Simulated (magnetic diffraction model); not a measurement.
## Solving a magnetic structure from powder neutron data: Mg3Co3AgP4

Space group P-6m2 (no. 187), a = 7.0690 Å, c = 3.6170 Å.

| site | atom | x | y | z |
| --- | --- | --- | --- | --- |
| 1a | Ag | 0 | 0 | 0 |
| 3j | Co | 0.5304 | 0.4696 | 0 |
| 3k | P | 0.8214 | 0.6428 | 1/2 |
| 1c | P | 1/3 | 2/3 | 0 |
| 3k | Mg | 0.5912 | 0.7956 | 1/2 |

The compound is invented for this exercise: a known structure type with other elements, its cell scaled to their sizes and not relaxed.

Only Co is taken to order (form factors of Co2+); orders and moment sizes are assumed, and not adapted to the symmetry. Radiation: neutrons of λ = 2.36 Å, 3° to 100°; isotropic B of 0.17 Å² (Ag), 0.15 Å² (Co), 0.24 Å² (P) and 0.26 Å² (Mg). The intensities are simulated: I ∝ L Σ (|F_N|² + |F_M⊥|²) for unpolarised neutrons, with F_M = 2.695 fm/μB × Σ f(s) S exp(2πi Q·r) exp(−B s²) at Q = H ± k (one set where k and −k are equivalent), only the part normal to Q counting and L = 1/(sin²θ cos θ). For a modulated order the moment at position r is S exp(−2πi k·r) + c.c., with S = m/2 for a sine wave of amplitude m and S = m(u + iv)/2 for moments turning in a plane, u and v being orthogonal unit vectors in it; the phase factor of the sum at Q = H + k is then exp(2πi H·r). Form factors are spin-only for 3d ions and dipole or tabulated for f ions, scattering lengths are Sears's of 1992, and absorption is left out. A label names one of the reflections at its angle. The strongest nuclear line in the range is 100, and lines under 0.2 are left out.

Above the ordering temperature:

| 2θ (°) | index | I |
| --- | --- | --- |
| 22.23 | (1 0 0) | 11.9 |
| 38.08 | (0 0 1) | 10.6 |
| 39.01 | (1 1 0) | 0.5 |
| 44.53 | (1 0 1) | 0.3 |
| 45.35 | (2 0 0) | 8.9 |
| 55.65 | (1 1 1) | 56.3 |
| 60.66 | (2 0 1) | 100.0 |
| 61.32 | (2 1 0) | 43.1 |
| 70.66 | (3 0 0) | 12.7 |
| 74.51 | (2 1 1) | 73.0 |
| 81.46 | (0 0 2) | 47.8 |
| 83.20 | (3 0 1) | 48.4 |
| 83.78 | (2 2 0) | 75.8 |
| 85.74 | (1 0 2) | 2.4 |
| 88.05 | (3 1 0) | 0.7 |
| 94.26 | (1 1 2) | 0.3 |
| 96.00 | (2 2 1) | 3.1 |
| 98.55 | (2 0 2) | 6.2 |

Below it (cell unchanged):

```tsv
2θ (°)	I
12.78	2.1
22.23	11.9
25.72	3.8
34.25	0.7
38.08	10.6
39.01	0.5
40.33	0.6
44.53	0.3
45.35	8.9
46.52	3.1
47.31	0.7
52.14	0.7
52.86	0.5
55.65	56.3
60.66	100.0
61.32	43.1
62.28	0.9
66.99	0.7
70.66	12.7
72.15	0.3
74.51	73.0
76.57	0.3
81.46	47.8
83.20	48.4
83.78	75.8
84.63	0.4
85.74	2.4
87.16	0.6
88.05	0.7
88.89	0.4
94.26	0.3
96.00	3.1
98.55	6.2
99.99	0.3
```

**Question.** Find the propagation vector, then choose among these models:
A. moments turning in the plane of [001] and [100], 0.88 μB on Co; signs + at (0.5304, 0.4696, 0), − at (0.9392, 0.4696, 0), − at (0.5304, 0.0608, 0)
B. a sine wave with moments along [100] (amplitudes given), 0.88 μB on Co; signs + at (0.5304, 0.4696, 0), − at (0.9392, 0.4696, 0), − at (0.5304, 0.0608, 0)
C. a sine wave with moments along [010] (amplitudes given), 0.88 μB on Co; signs + at (0.5304, 0.4696, 0), − at (0.9392, 0.4696, 0), − at (0.5304, 0.0608, 0)
D. moments turning in the plane of [100] and [010], 0.88 μB on Co; signs + at (0.5304, 0.4696, 0), − at (0.9392, 0.4696, 0), − at (0.5304, 0.0608, 0)

The new lines index as (1/3 1/3 0) at 12.78°, (2/3 2/3 0) at 25.72°, (4/3 1/3 0) at 34.25° and (1/3 1/3 1) at 40.33°, that is as H ± k with k = (1/3 1/3 0). Satellites come in pairs about each point of the reciprocal lattice.

Magnetic intensity, observed (below minus above) and for each model:

| 2θ (°) | index | observed | A | B | C | D |
| --- | --- | --- | --- | --- | --- | --- |
| 12.78 | (1/3 1/3 0) | 2.1 | 3.1 | 1.1 | 1.1 | 2.1 |
| 25.72 | (2/3 2/3 0) | 3.8 | 5.6 | 1.8 | 1.8 | 3.8 |
| 34.25 | (4/3 1/3 0) | 0.7 | 1.0 | 0.3 | 0.3 | 0.7 |
| 46.52 | (2/3 2/3 1) | 3.1 | 2.1 | 1.5 | 1.5 | 3.1 |
| 47.31 | (5/3 2/3 0) | 0.7 | 1.1 | 0.4 | 0.4 | 0.7 |
| 52.14 | (4/3 1/3 1) | 0.7 | 0.6 | 0.3 | 0.3 | 0.7 |
| 52.86 | (4/3 4/3 0) | 0.5 | 0.7 | 0.2 | 0.2 | 0.5 |
| 62.28 | (5/3 2/3 1) | 0.9 | 0.9 | 0.5 | 0.5 | 0.9 |

Model D matches.

The structure used: k = (1/3 1/3 0), moments turning in the plane of [100] and [010], 0.88 μB on Co; signs + at (0.5304, 0.4696, 0), − at (0.9392, 0.4696, 0), − at (0.5304, 0.0608, 0).

[Logs are printed without paths, hosts, clocks, repeated set-up lines and the standing remarks that a program may print on its own settings, such as how far it seeks lower states.]
